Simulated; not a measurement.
## In2S2 5 layers, AB: dipole of the cell against applied field, fitted and tested on a withheld row

System: In2S2 5 layers, AB, 10 S and 10 In in the cell. Cell as run: a = 3.881, b = 3.881, c = 55.341 Å, angles 90.0, 90.0, 120.0°, 20 atoms. From the study “5-layer In2S2 (AB) in a perpendicular field”.

Method: plane-wave DFT, PBE-D3(BJ), built-in PAW; response to a field along the normal, atoms held. The program's warnings: xc potential rough in thin density. Semilocal functionals give gaps that are too small, and excitons are not included. Spin-orbit coupling is left out, which matters for the bands of elements this heavy.

Results; the value marked ? is withheld:

| applied field (V/Å) | dipole of the cell (e·Å) |
| --- | --- |
| -0.1 | -0.2481 |
| 0 | 0.0000 |
| 0.1 | 0.2481 |
| 0.2 | ? |
| 0.3 | 0.7481 |

Q: What dipole of the cell should the row at applied field = 0.2 V/Å hold? Fit a suitable law to the other rows.

**Law.** In a weak field the induced dipole is proportional to the field, so the points should lie on a straight line whose intercept is the permanent dipole. In symbols, p = c0 + c1 F, with dipole of the cell in e·Å.

**Fit.** Least squares on 4 rows: the means are 0.075 for F and 0.187025 for the value; the sums about the means are Sxx = 0.0875 and Sxy = 0.217942. So c1 = Sxy/Sxx = 2.49077 and c0 = 0.187025 − c1 × 0.075 = 2.1714e-4.

| applied field (V/Å) | computed | fit | computed − fit |
| --- | --- | --- | --- |
| -0.1 | -0.2481 | -0.24886 | 0.00076 |
| 0 | 0.0000 | 0.00022 | -0.00022 |
| 0.1 | 0.2481 | 0.24929 | -0.00119 |
| 0.3 | 0.7481 | 0.74745 | 0.00065 |

The slope, 2.49 e Å²/V, is the response of the cell; times 14.40 eV Å it is a polarisability volume α of 35.9 Å³. Over the cell's area of 13.04 Å², 4πα/A = 34.6 Å, which in a slab model is d (1 − 1/ε).

**Prediction.** At applied field = 0.2 V/Å the law predicts 0.49837 e·Å. The computed value is 0.4967 e·Å, 0.00167 below the prediction (0.3 % of it). The row lies between fitted rows, so this is an interpolation. The miss is 2.1 times the rms residual of the fit, 0.00079.

Wall times in the study that this comes from, which may hold more runs than are used here (PBE-D3(BJ), InS, 20 atoms, k-mesh 12×12×1, cutoff 420 eV), all on 4 threads of Arm Neoverse N1, shared host:

| run | runs | wall time |
| --- | --- | --- |
| SCF, bands and DOS | 1 | 5.4 min |
| SCF and bands | 4 | 5.5 to 6.2 min each |

[Hosts, paths, dates, database ids (printed as entryN), source tags and the programs' standing remarks are cut or masked in the printed files.]

[Maps of the electrostatic potential energy from the program leave out the sawtooth potential of an applied field or a dipole correction, so their vacuum need not be flat; planar profiles and work functions include it.]
